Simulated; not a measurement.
# 1T-SnSTe 5 layers, AA: dipole of the cell against applied field, fitted and tested on a withheld row

System: 1T-SnSTe 5 layers, AA, 5 Te, 5 Sn and 5 S in the cell. Cell as run: a = 3.852, b = 3.852, c = 46.099 Å, angles 90.0, 90.0, 120.0°, 15 atoms. From the study “5-layer 1T-SnSTe (AA) in a perpendicular field”.

Method: plane-wave DFT, PBE-D3(BJ), built-in PAW; response to a field along the normal, atoms held. The program's warnings: xc potential rough in thin density. There is no gap over 0.03 eV, with or without the field. Spin-orbit coupling is left out, which matters for the bands of elements this heavy.

Computed values, one withheld:

```csv
applied field (V/Å),dipole of the cell (e·Å)
-0.3,-0.700
-0.1,-0.270
0,-0.055
0.1,?
0.5,1.020
```

Q: Fit the rows given and predict the dipole of the cell at applied field = 0.1 V/Å.

**Law.** In a weak field the induced dipole is proportional to the field, so the points should lie on a straight line whose intercept is the permanent dipole. In symbols, p = c0 + c1 F, with dipole of the cell in e·Å.

**Fit.** Least squares on 4 rows: the means are 0.025 for F and -0.00125 for the value; the sums about the means are Sxx = 0.3475 and Sxy = 0.747125. So c1 = Sxy/Sxx = 2.15 and c0 = -0.00125 − c1 × 0.025 = -0.055.

```csv
applied field (V/Å),computed,fit,computed − fit
-0.3,-0.700,-0.7000,0.0000
-0.1,-0.270,-0.2700,0.0000
0,-0.055,-0.0550,0.0000
0.5,1.020,1.0200,0.0000
```

The slope, 2.15 e Å²/V, is the response of the cell; times 14.40 eV Å it is a polarisability volume α of 31 Å³. Over the cell's area of 12.85 Å², 4πα/A = 30.3 Å, which in a slab model is d (1 − 1/ε).

**Prediction.** At applied field = 0.1 V/Å the law predicts 0.1600 e·Å. The computed value is 0.160 e·Å, within one unit of its last digit of the prediction. The row lies between fitted rows, so this is an interpolation. The miss is of the size of the rounding of the printed values.

Wall times in the study that this comes from, which may hold more runs than are used here (PBE-D3(BJ), SnTeS, 15 atoms, k-mesh 12×12×1, cutoff 420 eV), all on 4 threads of Arm Neoverse N1, shared host:

| run | runs | wall time |
| --- | --- | --- |
| SCF, bands and DOS | 2 | 4.1 to 4.3 min each |
| SCF and bands | 3 | 3.6 min each |

[Logs are printed without paths, hosts, clocks, repeated set-up lines and the standing remarks that a program may print on its own settings, such as how far it seeks lower states.]

[Hosts, paths, dates, database ids (printed as entryN), source tags and the programs' standing remarks are cut or masked in the printed files.]

[Maps of the electrostatic potential energy from the program leave out the sawtooth potential of an applied field or a dipole correction, so their vacuum need not be flat; planar profiles and work functions include it.]
